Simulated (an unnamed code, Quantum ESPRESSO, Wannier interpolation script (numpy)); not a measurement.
# Berry curvature and Hall response of 1 ML Fe on Ir(001), 1 substrate layers, part 3 of 3

How large a transverse current does the Berry curvature of 1 ML Fe on Ir(001), 1 substrate layers drive, and how does it follow the filling?

unnamed code; PBE, plane waves, spinors with spin–orbit coupling; Wannier interpolation.

So far. Step 4 (Berry-phase sums): On the meshes from coarse to fine the spin Hall component z:xy at 200 K reads 1.388, 1.428 and 1.410 (hbar/e) e²/h. The last step changes it by about 1 %, so at the Fermi energy the sum has settled for this model. Step 5 (The same on the program's own minimised functions): On the same mesh the Hall value goes from -0.891 to -0.702 e²/h, a change of 21 %, on a mesh that isn't converged, so noise and choice aren't told apart. The Nernst value goes from 2.5 to 1.4 nA/K.

**6. A changed input**

Level of this step: Wannier interpolation of PBE plane-wave DFT on spinors with spin-orbit coupling, norm-conserving fully relativistic potentials; rigid bands, intrinsic parts; majority spin along the axis (Wannier interpolation script (numpy)).

One choice of the model is changed to see whether the results hang on it: no averaging over the point group.

berry.in reads:

```
seed = w
model = projections
fermi_energy = 1.35181
temperature = 200
threads = 2
electrons = 17
moments = 0.000 -0.000 0.200  -0.000 -0.000 2.850
meshes = 60 60 1
outer_window = -6.59 39.17
frozen_window = -6.59 4.35
subspace_iterations = 15
spread_steps = 150
start = atomic
broadening = 0.1
symmetrise = false
reduce_mesh = false
bands_file = bands.tsv
path = 0 0 0  0 0.5 0  0.5 0.5 0  0 0 0
check_window = 1.5
```

The run is started by

```bash
$ python berry.py berry.in
```

The log of the run:

```text
Wannier interpolation of Berry-phase quantities

 bands 163, functions 36, k-points 25 (5 5 1), neighbours 6
 states in the outer window: 132 to 146; frozen: 22 to 26
 subspace: Omega_I = 28.9825 A^2 after 15 iterations; least singular value of the projections 8.95e-02; spread descent 57 steps; share on the trial orbitals 0.9641
 total spread 40.0152 A^2
   n      centre (A)                     spread (A^2)
   1    0.0000    0.0000    7.6631     1.2856
   2    0.0000    0.0000    7.6735     1.2927
   3    0.0000    0.0000    5.8174     1.2553
   4    0.0000    0.0000    5.8202     1.2661
   5    0.0000    0.0000    6.5540     1.5740
   6    0.0000    0.0000    6.5609     1.5839
[...]
sums are averaged over 1 operations of the point group (0 with time reversal)
 Fermi level of the model for 17 electrons at 200 K: 1.3549 eV (+3 meV from the typed one)

 bands on the path within 1.5 eV of the Fermi level: miss against the run's own, r.m.s. 10.9 meV, largest 53 meV (828 levels)
 model ready after 17 s

 anomalous Hall conductivity at the Fermi level (S/cm)
   mesh            T = 0: yz          zx          xy    |  T: yz          zx          xy       seconds   points summed
   60   60    1         -3.5        -0.5      -347.6  |        -3.2         0.3      -248.2      10.4      3600
 mesh 60 60 1: spin Hall z:xy x:yz y:zx     338.2      -1.2     -49.0; orbital     466.2    -241.0     612.1; Nernst  -0.005   0.011   1.388
 largest part removed by the averaging on the shifted mesh 60 60 1 (noise of model and mesh): ahc 0, shc 0, ohc 0

 at the Fermi level, T = 200 K: states below 17.000, density of states 3.420 /eV a cell
 anomalous Nernst conductivity yz zx xy (A/(m K)):    -0.005     0.011     1.388
 plasma energies xx yy zz (eV):    3.675    3.008    0.000
 spin moment of the model (muB):    0.000    0.000    3.247
 orbital moment about the atoms (muB):  -0.0002  -0.0001   0.0229
 spin Hall conductivity ((hbar/e) S/cm); rows current, columns field
   x        -2.9       -5.8        0.0
            -0.9       -7.1       -1.2
             0.8       59.9       -0.1
   y        -0.2        1.7        3.0
            -5.3       -6.9        0.0
           -49.0       -1.0        0.3
   z         0.1      338.2        0.4
          -343.8       -0.8        0.2
             3.3        3.4        0.0
 orbital (atom-centred) Hall conductivity ((hbar/e) S/cm); rows current, columns field
   x        20.1      -22.2       -0.1
            27.6       29.6     -241.0
            -6.4     -489.2        1.0
   y       -33.3      -16.4      240.1
            -1.9       12.1        0.2
           612.1        5.4       -1.5
   z        -2.9      466.2       -0.2
          -566.3        4.5       -0.2
           -41.8        7.7       -0.1
 Berry curvature dipole D_ab:  -0.0001  -0.0302  -0.0285   0.0009  -0.0003   0.1208   0.0000   0.0000   0.0000

[...]
done after 27 s
```

Elapsed: 28 s, on 2 threads of Arm Neoverse N1, shared host; peak memory 0.35 GiB.

Read from the output:

| Property | Result |
| --- | --- |
| gauge-invariant spread | 28.98 Å² |
| miss along the path near the Fermi energy, r.m.s. | 0.01091 eV |
| miss along the path near the Fermi energy, largest | 0.05345 eV |
| total spread | 40.02 Å² |

On the same mesh the Hall value goes from -1.02 to -1.01 e²/h, a change of 0.81 %, on a mesh that isn't converged, so noise and choice aren't told apart. The Nernst value goes from 2.2 to 2.2 nA/K.

**7. A variant**

One choice of the model is changed to see whether the results hang on it: a narrow outer window.

berry.in, as its differences from that of step 6:

```diff
@@ -7,4 +7,4 @@
 moments = 0.000 -0.000 0.200  -0.000 -0.000 2.850
-meshes = 60 60 1
-outer_window = -6.59 39.17
+meshes = 60 60 1  130 130 1
+reduce_mesh = true
 frozen_window = -6.59 4.35
@@ -14,4 +14,3 @@
 broadening = 0.1
-symmetrise = false
-reduce_mesh = false
+outer_window = -6.59 13.06
 bands_file = bands.tsv
```

The run is started by

```bash
$ python berry.py berry.in
```

The log of the run:

```text
Wannier interpolation of Berry-phase quantities

 bands 163, functions 36, k-points 25 (5 5 1), neighbours 6
 states in the outer window: 36 to 40; frozen: 22 to 26
 subspace: Omega_I = 56.9798 A^2 after 15 iterations; least singular value of the projections 8.16e-13; spread descent 150 steps; share on the trial orbitals 0.9651
 total spread 134.5768 A^2
   n      centre (A)                     spread (A^2)
   1    0.0260    0.0195    6.3329     4.7798
   2    0.0745    0.0560    6.3137     6.4821
   3    0.0203   -0.0681    4.8741     5.5600
   4   -0.0448   -0.0152    5.4325     5.2836
   5   -0.3140   -0.0174    6.6804     9.9032
   6   -0.4735    0.0258    7.0629     9.6670
[...]
sums are averaged over 8 operations of the point group (4 with time reversal)
 Fermi level of the model for 17 electrons at 200 K: 1.3523 eV (+0 meV from the typed one)

 bands on the path within 1.5 eV of the Fermi level: miss against the run's own, r.m.s. 56.5 meV, largest 369 meV (833 levels)
 model ready after 14 s

 anomalous Hall conductivity at the Fermi level (S/cm)
   mesh            T = 0: yz          zx          xy    |  T: yz          zx          xy       seconds   points summed
   60   60    1          0.0         0.0      -474.4  |         0.0         0.0      -393.6      10.4      3600
  130  130    1          0.0         0.0      -262.8  |         0.0         0.0      -196.0       7.6      2625
 mesh 60 60 1: spin Hall z:xy x:yz y:zx     293.8      21.1       3.9; orbital     470.7    -151.8     699.4; Nernst   0.000   0.000   0.434
 mesh 130 130 1: spin Hall z:xy x:yz y:zx     352.6      25.4       0.2; orbital     381.9    -124.2     603.1; Nernst   0.000   0.000   0.577
 largest part removed by the averaging on the shifted mesh 60 60 1 (noise of model and mesh): ahc 16, shc 168, ohc 197

 at the Fermi level, T = 200 K: states below 17.001, density of states 3.180 /eV a cell
 anomalous Nernst conductivity yz zx xy (A/(m K)):     0.000     0.000     0.577
 plasma energies xx yy zz (eV):    3.206    3.206    0.000
 spin moment of the model (muB):    0.000    0.000    3.227
 orbital moment about the atoms (muB):   0.0000   0.0000   0.0115
 spin Hall conductivity ((hbar/e) S/cm); rows current, columns field
   x         0.0        0.0        0.0
             0.0        0.0       25.4
             0.0       -0.2        0.0
   y         0.0        0.0      -25.4
             0.0        0.0        0.0
             0.2        0.0        0.0
   z         0.0      352.6        0.0
          -352.6        0.0        0.0
             0.0        0.0        0.0
 orbital (atom-centred) Hall conductivity ((hbar/e) S/cm); rows current, columns field
   x         0.0        0.0        0.0
             0.0        0.0     -124.2
             0.0     -603.1        0.0
   y         0.0        0.0      124.2
             0.0        0.0        0.0
           603.1        0.0        0.0
   z         0.0      381.9        0.0
          -381.9        0.0        0.0
             0.0        0.0        0.0
 Berry curvature dipole D_ab:   0.0000  -0.0087   0.0000   0.0087   0.0000   0.0000   0.0000   0.0000   0.0000

[...]
done after 32 s
```

Wall time 33 s (2 threads); peak memory 0.35 GiB.

This step gave:

| Item | Value |
| --- | --- |
| gauge-invariant spread | 56.98 Å² |
| miss along the path near the Fermi energy, r.m.s. | 0.05645 eV |
| miss along the path near the Fermi energy, largest | 0.3686 eV |
| total spread | 134.6 Å² |

The miss along the path goes from 11 to 56 meV r.m.s. That is beyond the limits, so its sums don't count.

**8. Outcome**

```
state                                                     : ferromagnetic
anomalous Hall conductivity at 200 K, σ_xy                : -0.809 e²/h
anomalous Nernst conductivity at 200 K                    : 2.6 nA/K, in doubt
spin Hall conductivity z:xy (spin:current,field) at 200 K : 1.41 (hbar/e) e²/h
Wannier functions                                         : 36, miss along the path 11 meV r.m.s. near the Fermi energy
```

**Reading.** At 200 K the intrinsic Hall conductivity of the sheet is -0.809 e²/h (in doubt, see below). The spin Hall conductivity z:xy is 1.41 (hbar/e) e²/h. Within ±1.0 eV this spin Hall component is largest in size, about 1.9, with the Fermi energy shifted by -0.45 eV, and it changes sign in that range; away from zero shift the mesh wasn't checked. Two sets of Wannier functions give Hall values 21 % apart on the same mesh. In doubt: the Hall value (not converged in the mesh) and the Nernst value (on a common mesh another Wannier model of this state gives 1.43 against 2.54 for one component). A shift of the Fermi energy by ±0.1 eV moves the largest component between -1.57 and -0.556 e²/h, so doping, disorder or another functional can change it much. The curvature is concentrated in small spots (up to 843 Å² on the map), which is why the sums need dense meshes. In the results only the spin Hall component with the spin along the moments is given; where spin–orbit splittings are small, it also hangs on the damping of close pairs (0.02 eV here). Only the intrinsic part is computed; wherever there are carriers, scattering adds side-jump and skew parts of either sign. The typed magnetic state was kept; it was not shown to be the lowest, and a real sample may order otherwise. The atoms were not relaxed.

[Logs and program files are shortened in this print: banners, set-up blocks, solver, clock and traceback lines can be left out without a mark of their own.]

[Logs are printed without paths, hosts, clocks, repeated set-up lines and the standing remarks that a program may print on its own settings, such as how far it seeks lower states.]

[Hosts, paths, dates, database ids (printed as entryN), source tags and the programs' standing remarks are cut or masked in the printed files.]

[Where a cell is said to come from a database of computed structures, the database is the Materials Project.]

[Lattice constants of own cells that a recipe calls measured were typed without a cited source.]

[This study's Quantum ESPRESSO runs used version 7.5.]
